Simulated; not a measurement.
# GaH3 (model cell, started as ReO3 type): following an unstable mode, part 2 of 2

Aim: this structure of GaH3 (model cell, started as ReO3 type) is to be tested for unstable modes, and one is followed downhill.

DFT LDA, scalar-relativistic, plane waves, PAW.

So far, highest frequency on the path or at a solved wavevector (cm⁻¹): step 2 (the dispersion) 1836. Also lowest frequency on the path (cm⁻¹): step 2 -121.

The structure was built from a prototype and need not be the compound's stable phase.

### Step 6. Relaxation from the frozen mode

Starting from the lowest point found, all atoms and the cell are let go, so that strain and other modes of the same symmetry can join in.

input.yaml reads:

```yaml
crystal:
  lattice:
    - [3.4375096482, 3.4375096482, 0.0]
    - [3.4375096482, 0.0, 3.4375096482]
    - [3.4375096482, 0.0, -3.4375096482]
  atoms:
    - { symbol: Ga, position: [0.0, 0.0, 0.0] }
    - { symbol: Ga, position: [0.0, 0.5, 0.5] }
    - { symbol: H, position: [0.0, 0.75, 0.75] }
    - { symbol: H, position: [0.0, 0.25, 0.25] }
    - { symbol: H, position: [0.5, 0.7703635792, 0.7296364208] }
    - { symbol: H, position: [0.5, 0.2296364208, 0.2703635792] }
    - { symbol: H, position: [0.0407271584, 0.7296364208, 0.2296364208] }
    - { symbol: H, position: [-0.0407271584, 0.2703635792, 0.7703635792] }
kpoints:
  mp_grid: { grid: [10, 10, 10] }
hamiltonian:
  xc: lda
scf:
  occupations: { method: methfessel_paxton, width: 0.15 }
output:
  forces: true
  stress: true
  eigenvalues: true
relax:
  adjacent_minimum: "off"
  f_tol: 0.002
  max_steps: 120
  cell: { stress_tol: 0.03 }
```

Launch:

```sh
$ dft run input.yaml --threads 4 --pin off --max-ram 7168MiB --backend cpu --events-out ev --progress --plain --runs-dir out
```

Numbers of over 12 decimals in the logs are rounded to 6 here.

The log of the run:

```text
[...]
Crystal: 8 atoms, lattice volume = 81.238 Å³
Basis set: ecut = 420 eV, 1591 PW (Γ)
Bands: 24, of which v1, the nominal top of the filled ones, is band 16 counted from 1 (15 counted from 0)
Symmetry: 16 space group operations
[...]
k-points: 102 of 1000
[...]
SCF iter   1: F=—  HF=-7505.803453 eV  |F-HF|=—  |Δ(HF+E_count)|=         —  Δρ=1.61e-2  dr2=1.23e-1  ethr=1.77e-3  ⟨swp⟩=5.3  Hψ=10471  notcnv=0  defer=18
[...]
SCF iter   7: F=-7505.761502 eV  HF=-7505.761502 eV  |F-HF|=1.64e-8  |Δ(HF+E_count)|=   1.76e-6  S|Δr|=    0.00e0  Δρ=7.08e-6  dr2=2.24e-8  ethr=3.13e-10  ⟨swp⟩=7.7  Hψ=11867  notcnv=0
SCF 1 converged in 7 iterations: F = -7505.761502 eV  dr2 = 2.24e-8
[...]
relax step   1: F+E_penalty+E_count = -7505.76150240 eV  Δ(F+E_penalty+E_count) = +0.000e0 eV  max|allowed force component| = 1.838e-5 eV/Å  Δτ_max = 0.0000 Å  P = -0.468 GPa  Ω = 81.238 Å³  (7 SCF iters, dr2 threshold 1.00e-7 eV, accepted)
Crystal: 8 atoms, lattice volume = 80.722 Å³
[...]
SCF iter   5: F=-7505.763078 eV  HF=-7505.763078 eV  |F-HF|=1.13e-7  |Δ(HF+E_count)|=   1.11e-6  S|Δr|=    0.00e0  Δρ=1.63e-5  dr2=4.36e-7  ethr=2.50e-9  ⟨swp⟩=3.1  Hψ=8550  notcnv=0
SCF 2 converged in 5 iterations: F = -7505.763078 eV  dr2 = 4.36e-7
relax step   2: F+E_penalty+E_count = -7505.76307815 eV  Δ(F+E_penalty+E_count) = -1.576e-3 eV  max|allowed force component| = 4.802e-3 eV/Å  Δτ_max = 0.0037 Å  P = -0.089 GPa  Ω = 80.722 Å³  energy of the carried Pulay correction = +4.467e-4 eV  (5 SCF iters, dr2 threshold 8.00e-7 eV, accepted)
Crystal: 8 atoms, lattice volume = 80.514 Å³
Basis set: ecut = 420 eV, 1543 PW (Γ)
[...]
SCF iter   6: F=-7505.763536 eV  HF=-7505.763536 eV  |F-HF|=6.25e-9  |Δ(HF+E_count)|=   5.51e-8  S|Δr|=    0.00e0  Δρ=2.92e-6  dr2=1.02e-8  ethr=1.63e-10  ⟨swp⟩=4.1  Hψ=6777  notcnv=0
SCF 3 converged in 6 iterations: F = -7505.763536 eV  dr2 = 1.02e-8
[...]
relax step   3: F+E_penalty+E_count = -7505.76353634 eV  Δ(F+E_penalty+E_count) = -4.582e-4 eV  max|allowed force component| = 7.122e-3 eV/Å  Δτ_max = 0.0082 Å  P = +0.030 GPa  Ω = 80.514 Å³  energy of the carried Pulay correction = +6.280e-4 eV  (6 SCF iters, dr2 threshold 5.22e-8 eV, accepted)
[... from here on, the SCF cycles and remarks between the steps are left out ...]
relax step   4: F+E_penalty+E_count = -7505.76485992 eV  Δ(F+E_penalty+E_count) = -1.324e-3 eV  max|allowed force component| = 1.212e-2 eV/Å  Δτ_max = 0.0355 Å  P = +0.161 GPa  Ω = 80.073 Å³  energy of the carried Pulay correction = +1.013e-3 eV  (8 SCF iters, dr2 threshold 3.17e-9 eV, accepted)
relax step   5: F+E_penalty+E_count = -7505.76664609 eV  Δ(F+E_penalty+E_count) = -1.786e-3 eV  max|allowed force component| = 1.596e-2 eV/Å  Δτ_max = 0.0371 Å  P = +0.159 GPa  Ω = 79.718 Å³  energy of the carried Pulay correction = +1.325e-3 eV  (5 SCF iters, dr2 threshold 1.42e-7 eV, accepted)
relax step   6: F+E_penalty+E_count = -7505.77917670 eV  Δ(F+E_penalty+E_count) = -1.253e-2 eV  max|allowed force component| = 3.045e-2 eV/Å  Δτ_max = 0.1245 Å  P = -0.453 GPa  Ω = 78.704 Å³  energy of the carried Pulay correction = +2.223e-3 eV  (6 SCF iters, dr2 threshold 1.59e-7 eV, accepted)
relax step   7: F+E_penalty+E_count = -7505.80572921 eV  Δ(F+E_penalty+E_count) = -2.655e-2 eV  max|allowed force component| = 4.534e-2 eV/Å  Δτ_max = 0.1960 Å  P = -0.917 GPa  Ω = 75.746 Å³  energy of the carried Pulay correction = +4.908e-3 eV  (7 SCF iters, dr2 threshold 7.09e-7 eV, accepted)
relax step   8: F+E_penalty+E_count = -7505.80851057 eV  Δ(F+E_penalty+E_count) = -2.781e-3 eV  max|allowed force component| = 6.700e-3 eV/Å  Δτ_max = 0.0390 Å  P = -0.221 GPa  Ω = 75.652 Å³  energy of the carried Pulay correction = +4.994e-3 eV  (6 SCF iters, dr2 threshold 8.00e-7 eV, accepted)
relax step   9: F+E_penalty+E_count = -7505.81058566 eV  Δ(F+E_penalty+E_count) = -2.075e-3 eV  max|allowed force component| = 5.970e-6 eV/Å  Δτ_max = 0.0317 Å  P = +0.132 GPa  Ω = 74.687 Å³  energy of the carried Pulay correction = +5.893e-3 eV  (6 SCF iters, dr2 threshold 2.78e-7 eV, accepted)
relax step  10: F+E_penalty+E_count = -7505.81048663 eV  Δ(F+E_penalty+E_count) = +9.903e-5 eV  max|allowed force component| = 1.821e-4 eV/Å  Δτ_max = 0.0031 Å  P = -0.001 GPa  Ω = 74.888 Å³  energy of the carried Pulay correction = +5.705e-3 eV  (5 SCF iters, dr2 threshold 1.10e-7 eV, accepted)
relax step  11: F+E_penalty+E_count = -7505.80618157 eV  Δ(F+E_penalty+E_count) = +4.305e-3 eV  max|allowed force component| = 4.200e-4 eV/Å  Δτ_max = 0.0000 Å  P = -0.051 GPa  Ω = 74.888 Å³  stress off target by 6.27e-2 GPa  SCF on the basis re-selected at this cell (its energy is not comparable with the rows above)  (7 SCF iters)
relax step  12: F+E_penalty+E_count = -7505.80627932 eV  Δ(F+E_penalty+E_count) = -9.775e-5 eV  max|allowed force component| = 1.544e-4 eV/Å  Δτ_max = 0.0019 Å  P = -0.001 GPa  Ω = 74.799 Å³  energy of the carried Pulay correction = +8.146e-5 eV  (5 SCF iters, dr2 threshold 9.82e-9 eV, accepted)
[...]
SCF iter   5: F=-7505.806195 eV  HF=-7505.806195 eV  |F-HF|=3.64e-12  |Δ(HF+E_count)|=  6.00e-11  S|Δr|=    0.00e0  Δρ=1.08e-7  dr2=6.81e-12  ethr=1.00e-12  ⟨swp⟩=4.7  Hψ=9677  notcnv=0
SCF 13 converged in 5 iterations: F = -7505.806195 eV  dr2 = 6.81e-12
relax step  13: F+E_penalty+E_count = -7505.80619547 eV  Δ(F+E_penalty+E_count) = +8.385e-5 eV  max|allowed force component| = 1.524e-4 eV/Å  Δτ_max = 0.0000 Å  P = -0.001 GPa  Ω = 74.799 Å³  stress off target by 1.61e-3 GPa  SCF on the basis re-selected at this cell (its energy is not comparable with the rows above)  (5 SCF iters)
[...]
SCF converged after 5 iterations
[...]
Free energy (F): -7505.806195 eV
[...]
Internal energy: -7505.806065 eV  (E = F + TS)
E sigma→0 (E₀):  -7505.806163 eV
Entropy (-TS):   -0.000130 eV (-0.016 meV/atom)
Fermi energy:    3.505864 eV
[...]
--- Forces (eV/Å), atoms counted from 1 ---
  atom   1  Ga     0.00000000    -0.00000000     0.00000000
  atom   2  Ga    -0.00000000    -0.00000000     0.00000000
  atom   3  H      0.00000000     0.00000000    -0.00000000
  atom   4  H      0.00000000    -0.00000000     0.00000000
  atom   5  H      0.00000000     0.00000000     0.00015239
  atom   6  H      0.00000000     0.00000000    -0.00015239
  atom   7  H      0.00000000     0.00015239     0.00000000
  atom   8  H      0.00000000    -0.00015239     0.00000000
  max |Σ_I F_I| component: 5.42e-20 eV/Å
--- Stress (GPa, compression-positive) ---
        0.000144      -0.000000       0.000000
       -0.000000      -0.001608       0.000000
        0.000000       0.000000      -0.001608
  P = ⅓ Tr σ = -0.0010 GPa (-0.010 kbar)
--- Band table (eV; the first three rows and the last of 102) ---
  k-point 0: bands = [... 12 lower, -0.4087, -0.4087, 0.9986, 2.9322, 3.4819, 7.0847, 7.6272, 7.6272, ... 4 higher]
  k-point 1: bands = [... 12 lower, -0.4789, -0.3594, 1.6290, 2.8214, 3.1637, 7.0562, 7.6506, 7.8103, ... 4 higher]
  k-point 2: bands = [... 12 lower, -0.3768, -0.2125, 2.2780, 2.4919, 2.7799, 6.4817, 7.9028, 8.8257, ... 4 higher]
  k-point 101: bands = [... 12 lower, -2.2788, -1.0023, -1.0023, 2.6038, 8.4534, 8.4534, 9.4999, 9.5005, ... 4 higher]
--- Relaxed structure (11 steps of the walk, 11 accepted, 2 SCFs on fresh bases) ---
  F+E_penalty+E_count = -7505.80619547 eV   max|allowed force component| = 1.524e-4 eV/Å   (the final SCF, on the basis selected at the relaxed cell)
  cell:  # Å, volume = 74.7992 Å³
    - [3.443221, 3.295726, 0]
    - [3.443221, 0, 3.295726]
    - [3.443221, 0, -3.295726]
  atoms:
    - { symbol: Ga, position: [-1.4981660697309883e-18, 7.254277811328997e-19, 7.727382885980886e-19] }
    - { symbol: Ga, position: [-1.4981660697309883e-18, 0.5, 0.5] }
    - { symbol: H, position: [-1.4981660697309883e-18, 0.75, 0.75] }
    - { symbol: H, position: [-1.4981660697309883e-18, 0.25, 0.25] }
    - { symbol: H, position: [0.500000, 0.828029, 0.671971] }
    - { symbol: H, position: [0.500000, 0.171971, 0.328029] }
    - { symbol: H, position: [0.156058, 0.671971, 0.171971] }
    - { symbol: H, position: [-0.156058, 0.328029, 0.828029] }
```

Elapsed: 32 s, on 4 threads of Arm Neoverse V2, shared host; peak memory 0.49 GiB; 2.1 min of CPU time.

The steps of the relaxation:

```tsv
step	energy less that of the first step (eV)	largest force component (eV/Å)	pressure (GPa)	volume (Å³)
1	0.0000	0.0000	-0.47	81.24
2	-0.0016	0.0048	-0.09	80.72
3	-0.0020	0.0071	0.03	80.51
4	-0.0034	0.0121	0.16	80.07
5	-0.0051	0.0160	0.16	79.72
6	-0.0177	0.0304	-0.45	78.70
7	-0.0442	0.0453	-0.92	75.75
8	-0.0470	0.0067	-0.22	75.65
9	-0.0491	0.0000	0.13	74.69
10	-0.0490	0.0002	0.00	74.89
11*	-0.0447	0.0004	-0.05	74.89
12	-0.0448	0.0002	0.00	74.80
13*	-0.0447	0.0002	0.00	74.80
```

Relaxation steps marked * repeat the geometry before them on a plane-wave basis chosen anew for their cell, so energy and pressure can jump there.

Forces are held to the 16 operations that the run works with; a distortion that breaks them can't arise in this run.

```tsv
conventional cell, symmetrised	before	after	change
a (Å)	4.861	4.661	-4.1 %
b (Å)	4.861	4.661	-4.1 %
c (Å)	6.875	6.886	+0.2 %
volume (Å³/atom)	10.15	9.35	-7.9 %
```

The atoms that moved most (Å, as changes of fractional coordinates times the final cell):

```tsv
atom	dx	dy	dz	length
H7	0.000	0.380	0.000	0.380
H8	0.000	-0.380	0.000	0.380
H6	0.000	0.000	-0.380	0.380
H5	0.000	0.000	0.380	0.380
```

Numbers from this step:

| Quantity | Value |
| --- | --- |
| pressure | -0.001024 GPa |
| volume per atom | 9.350 Å³ |

The distorted start has space group I4/mcm; the relaxation ends in I4/mcm.

### Step 7. The new phase in its own primitive cell

The relaxed structure is symmetrised, reduced to its primitive cell and relaxed tightly, as its phonons need.

input.yaml reads:

```yaml
crystal:
  lattice:
    - [-2.330430018, 2.330430018, 3.443221404]
    - [2.330430018, -2.330430018, 3.443221404]
    - [2.330430018, 2.330430018, -3.443221404]
  atoms:
    - { symbol: Ga, position: [0.0, 0.0, 0.0] }
    - { symbol: Ga, position: [0.5, 0.5, 0.0] }
    - { symbol: H, position: [0.75, 0.75, 0.0] }
    - { symbol: H, position: [0.25, 0.25, 0.0] }
    - { symbol: H, position: [0.6719710768, 0.8280289232, 0.5] }
    - { symbol: H, position: [0.3280289232, 0.1719710768, 0.5] }
    - { symbol: H, position: [0.1719710768, 0.6719710768, 0.8439421535] }
    - { symbol: H, position: [0.8280289232, 0.3280289232, 0.1560578465] }
kpoints:
  mp_grid: { grid: [10, 10, 10] }
hamiltonian:
  xc: lda
scf:
  occupations: { method: methfessel_paxton, width: 0.15 }
output:
  forces: true
  stress: true
  eigenvalues: true
relax:
  adjacent_minimum: "off"
  f_tol: 0.001
  max_steps: 60
  cell: { stress_tol: 0.01 }
```

The log of the run:

```text
[...]
Crystal: 8 atoms, lattice volume = 74.799 Å³
Basis set: ecut = 420 eV, 1459 PW (Γ)
Bands: 24, of which v1, the nominal top of the filled ones, is band 16 counted from 1 (15 counted from 0)
Symmetry: 16 space group operations
[...]
k-points: 102 of 1000
[...]
atoms:
    - { symbol: Ga, position: [0.0, 0.0, 0.0] }
    - { symbol: Ga, position: [0.5, 0.5, 0.0] }
    - { symbol: H, position: [0.75, 0.75, 0.0] }
    - { symbol: H, position: [0.25, 0.25, 0.0] }
    - { symbol: H, position: [0.671971076775, 0.828028923225, 0.5] }
    - { symbol: H, position: [0.328028923225, 0.171971076775, 0.5] }
    - { symbol: H, position: [0.171971076775, 0.671971076775, 0.84394215355] }
    - { symbol: H, position: [0.828028923225, 0.328028923225, 0.156058] }
[key lines of the parts left out:]
SCF converged after 7 iterations
Free energy (F): -7505.806195 eV
Fermi energy:    3.505865 eV
P = ⅓ Tr σ = -0.0010 GPa (-0.010 kbar)
```

Wall time 5.3 s (4 threads); peak memory 0.46 GiB; 20 s of CPU time.

Little changed from the start: no atom moved by 0.005 Å and no cell edge by 0.1 %.

This step gave:

```
pressure : -0.001026 GPa
```

The largest force component left is 0.11 meV/Å and the pressure is -0.001 GPa, within the tolerances set. The cell now holds 9.35 Å³/atom.

### Step 8. Modes of the new phase

A relaxed structure may still be a saddle point, so its zone-centre modes are computed. No field response is asked, since the mesh shows no gap.

Changes to input.yaml since step 7:

```diff
@@ -12,4 +12,4 @@
     - { symbol: H, position: [0.3280289232, 0.1719710768, 0.5] }
-    - { symbol: H, position: [0.1719710768, 0.6719710768, 0.8439421535] }
-    - { symbol: H, position: [0.8280289232, 0.3280289232, 0.1560578465] }
+    - { symbol: H, position: [0.1719710768, 0.6719710768, 0.8439421536] }
+    - { symbol: H, position: [0.8280289232, 0.3280289232, 0.1560578464] }
 kpoints:
@@ -21,9 +21,4 @@
 output:
-  forces: true
-  stress: true
   eigenvalues: true
-relax:
-  adjacent_minimum: "off"
-  f_tol: 0.001
-  max_steps: 60
-  cell: { stress_tol: 0.01 }
+phonons:
+  method: dfpt
```

The log of the run:

```text
[...]
Crystal: 8 atoms, lattice volume = 74.799 Å³
Basis set: ecut = 420 eV, 1459 PW (Γ), exchange–correlation on 64×64×64 points (8 copies of the dense FFT grid, shifted against one another)
Bands: 24, of which v1, the nominal top of the filled ones, is band 16 counted from 1 (15 counted from 0)
Symmetry: 16 space group operations
k-points: 504 of 1000 (irreducible under 1 space group operation, time reversal used)
[...]
SCF iter   1: F=—  HF=-7505.841955 eV  |F-HF|=—  |Δ(HF+E_count)|=         —  Δρ=1.56e-2  dr2=1.04e-1  ethr=1.77e-3  ⟨swp⟩=5.2  Hψ=51097  notcnv=0  defer=125
[...]
SCF iter  11: F=-7505.806196 eV  HF=-7505.806196 eV  |F-HF|=3.64e-12  |Δ(HF+E_count)|=  1.82e-12  S|Δr|=    0.00e0  Δρ=2.73e-8  dr2=6.27e-13  ethr=1.00e-12  ⟨swp⟩=9.2  Hψ=52274  notcnv=0
SCF 1 converged in 11 iterations: F = -7505.806196 eV  dr2 = 6.27e-13
[...]
DFPT response loops at Γ: preconditioner auto → Kerker (q_TF=auto, 2.368 Å⁻¹) (partly filled bands, converged f_vac=0.077); β = 1.00, the filter's whole step (`scf.mixing.beta` (0.50) is not read by the response loops under this deck's `scf.mixing.preconditioner`; to damp them name `kerker` or `kerker_dos`, under which they read `scf.mixing.beta`, and type it under 1.00, their step now; both keys bind the ground state too); Broyden in place of MSR1
SCF converged after 11 iterations
[...]
Free energy (F): -7505.806196 eV
[...]
Internal energy: -7505.806066 eV  (E = F + TS)
E sigma→0 (E₀):  -7505.806163 eV
Entropy (-TS):   -0.000130 eV (-0.016 meV/atom)
Fermi energy:    3.505864 eV
[...]
--- Band table (eV; the first three rows and the last of 504) ---
  k-point 0: bands = [... 12 lower, -0.4087, -0.4087, 0.9986, 2.9322, 3.4819, 7.0847, 7.6272, 7.6272, ... 4 higher]
  k-point 1: bands = [... 12 lower, -0.6474, -0.5979, 1.9229, 2.5341, 3.4631, 7.1968, 7.5136, 7.7646, ... 4 higher]
  k-point 2: bands = [... 12 lower, -1.0159, -0.8558, 1.1848, 3.5574, 3.7493, 7.5163, 7.9557, 8.0638, ... 4 higher]
  k-point 503: bands = [... 12 lower, -2.2788, -1.0023, -1.0023, 2.6038, 8.4534, 8.4534, 9.4999, 9.5005, ... 4 higher]
--- Phonons (Γ-DFPT): 6 representative perturbations + reference, on 504 of 1000 k-points (Σ response iterations 26) ---
  k mesh reduced under 1 symmetry operation, with k and −k counted as one. Each operation leaves every solved perturbation unchanged. A smaller set is not used because it would not reduce the number of displacements times k-points to solve
  ASR residual: 6.902e-6 → 0.000e0 eV/Å²; symmetrization residual: 3.909e-6 eV/Å²
  ASR residual per site (eV/Å²): 2.33e-6 2.33e-6 6.90e-6 6.90e-6 2.45e-6 2.45e-6 2.45e-6 2.45e-6
  Γ frequencies (cm⁻¹): 0.00 0.00 0.00 125.44 125.44 154.40 154.40 246.65 336.86 436.41 436.41 510.60 641.90 705.71 705.71 779.08 779.08 874.21 1199.74 1263.83 1578.37 1578.37 1656.20 1804.16
  non-analytic LO–TO correction: not included (Born effective charges unavailable; polar crystals: no LO–TO splitting at Γ)
```

Elapsed: 2.2 min, on 4 threads; peak memory 2.7 GiB; 8.4 min of CPU time.

Numbers from this step:

```
sum-rule residual before enforcement                    : 6.90e-6 eV/Å²
point group                                             : 4/mmm
highest optical mode at the zone centre (no LO-TO term) : 1804 cm⁻¹
lowest optical zone-centre mode                         : 125.4 cm⁻¹
```

Patterns of degenerate modes are one choice out of their space. The modes at Γ (shares of kinetic energy by element, %):

```tsv
mode	frequency (cm⁻¹)	symmetry	Ga %	H %
1	0.0	acoustic	96	4
2	0.0	acoustic	96	4
3	0.0	acoustic	96	4
4	125.4	Eg	0	100
5	125.4	Eg	0	100
6	154.4	Eu	92	8
7	154.4	Eu	92	8
8	246.7	A1u	100	0
9	336.9	A2u	4	96
10	436.4	Eu	6	94
11	436.4	Eu	6	94
12	510.6	B1u	0	100
13	641.9	A1g	0	100
14	705.7	Eu	6	94
15	705.7	Eu	6	94
16	779.1	Eg	0	100
17	779.1	Eg	0	100
18	874.2	B2g	0	100
19	1199.7	B1g	0	100
20	1263.8	A2g	0	100
21	1578.4	Eu	1	99
22	1578.4	Eu	1	99
23	1656.2	A2u	0	100
24	1804.2	A2g	0	100
```

Displacements in mode 4 (125.4 cm⁻¹), the largest set to 1:
```
Ga1  0.00  0.00  0.00
Ga2  0.00  0.00  0.00
H3  -0.56  0.98  0.00
H4   0.56 -0.98  0.00
H5   0.00  0.00 -0.27
H6   0.00  0.00  0.27
H7   0.00  0.00  1.00
H8   0.00  0.00 -1.00
```

Displacements in mode 6 (154.4 cm⁻¹), the largest set to 1:
```
Ga1  0.67  0.08  0.00
Ga2 -0.66 -0.15  0.00
H3  -0.13  0.73  0.00
H4  -0.13  0.73  0.00
H5  -0.74  1.00  0.00
H6  -0.74  1.00  0.00
H7   0.43  0.80  0.00
H8   0.43  0.80  0.00
```

Before it was imposed, the acoustic sum rule was missed by 6.9e-6 eV/Å². Small misses are needed for a sound result but don't prove that mesh and cutoff are converged. The lowest optical mode is real, 125 cm⁻¹.

### Step 9. What came out

```json
{
 "unstable mode of the parent": "q = (-0.5, -0.5, -0.5), 69i cm⁻¹",
 "depth at the lowest point sampled": "0.086 meV/atom",
 "largest atomic shift at that point": "0.14 Å",
 "space group reached (within 0.01 Å)": "I4/mcm",
 "energy gained over the parent (first relaxation, on the mesh of the frozen mode)": "5.67 meV/atom",
 "volume per atom, phase reached": "9.35 Å³",
 "lowest optical zone-centre mode, phase reached": "125 cm⁻¹",
 "highest optical mode at the zone centre (no LO-TO term), phase reached": "1804 cm⁻¹"
}
```

In words: Along this mode the structure falls into I4/mcm, 5.67 meV/atom below the parent. At the parent's cell the well is 0.086 meV/atom deep on the steps tried, with its lowest point at a shift of 0.14 Å. Relaxing atoms and cell changes the gain by +5.58 meV/atom against the lowest step (energies at zero smearing). Most of the total comes from this relaxation. The new phase has no imaginary mode at the zone centre of its cell; other wavevectors were not checked. How so shallow a well moves with the k mesh was not tested. Of the 4 patterns followed to their end from this parent, this one ends 5.04 meV/atom above the lowest, Imma. Each path keeps the symmetry of its pattern, so a lower phase may lie along a pattern not tried. The q mesh stands for a supercell only 6.9 Å across, so branches between the solved wavevectors are rough. With no gap, or one that is small against the smearing, the frequencies hang on the k mesh and the smearing, most of all near Kohn anomalies. The starting cell was built on a prototype and not taken from a measurement, so the phase need not exist.

[Logs are printed without paths, hosts, clocks, repeated set-up lines and the standing remarks that a program may print on its own settings, such as how far it seeks lower states.]

[Hosts, paths, dates, database ids (printed as entryN), source tags and the programs' standing remarks are cut or masked in the printed files.]
